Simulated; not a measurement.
## CrCl3 monolayer: dipole of the cell against applied field, fitted and tested on a withheld row

System: CrCl3 monolayer, 6 Cl and 2 Cr in the cell. Cell as run: a = 5.982, b = 5.982, c = 20.671 Å, angles 90.0, 90.0, 120.0°, 8 atoms. From the study “CrCl3 monolayer in a perpendicular field”.

Method: plane-wave DFT, r2SCAN-D4, built-in PAW; response to a field along the normal, atoms held. The program's warnings: stability check not made and xc potential rough in thin density. Semilocal functionals give gaps that are too small, and excitons are not included.

Computed values, one withheld:

| applied field (V/Å) | dipole of the cell (e·Å) |
| --- | --- |
| -0.3 | -0.2050 |
| -0.1 | -0.0683 |
| 0 | 0.0000 |
| 0.1 | ? |
| 0.5 | 0.3418 |

**Question.** What dipole of the cell should the row at applied field = 0.1 V/Å hold? Fit a suitable law to the other rows.

**Law.** In a weak field the induced dipole is proportional to the field, so the points should lie on a straight line whose intercept is the permanent dipole. In symbols, p = c0 + c1 F, with dipole of the cell in e·Å.

**Fit.** Least squares on 4 rows: the means are 0.025 for F and 0.017125 for the value; the sums about the means are Sxx = 0.3475 and Sxy = 0.237517. So c1 = Sxy/Sxx = 0.683504 and c0 = 0.017125 − c1 × 0.025 = 3.7410e-5.

| applied field (V/Å) | computed | fit | computed − fit |
| --- | --- | --- | --- |
| -0.3 | -0.2050 | -0.20501 | 0.00001 |
| -0.1 | -0.0683 | -0.06831 | 0.00001 |
| 0 | 0.0000 | 0.00004 | -0.00004 |
| 0.5 | 0.3418 | 0.34179 | 0.00001 |

The slope, 0.684 e Å²/V, is the response of the cell; times 14.40 eV Å it is a polarisability volume α of 9.84 Å³. Over the cell's area of 30.99 Å², 4πα/A = 3.99 Å, which in a slab model is d (1 − 1/ε).

**Prediction.** At applied field = 0.1 V/Å the law predicts 0.06839 e·Å. The computed value is 0.0683 e·Å, 0.00009 below the prediction. The row lies between fitted rows, so this is an interpolation. The miss is 4.1 times the rms residual of the fit, 0.00002.

Measured cost of this study's runs, whether or not they are used above (r2SCAN-D4, spin-polarised, CrCl3, 8 atoms, k-mesh 12×12×1, cutoff 500 eV), all on 4 threads of Intel Xeon Platinum 8488C (Sapphire Rapids), shared host:

| run | runs | wall time |
| --- | --- | --- |
| SCF, bands and DOS | 2 | 1.8 min each |
| SCF and bands | 3 | 92 to 99 s each |

[Hosts, paths, dates, database ids (printed as entryN), source tags and the programs' standing remarks are cut or masked in the printed files.]

[Maps of the electrostatic potential energy from the program leave out the sawtooth potential of an applied field or a dipole correction, so their vacuum need not be flat; planar profiles and work functions include it.]
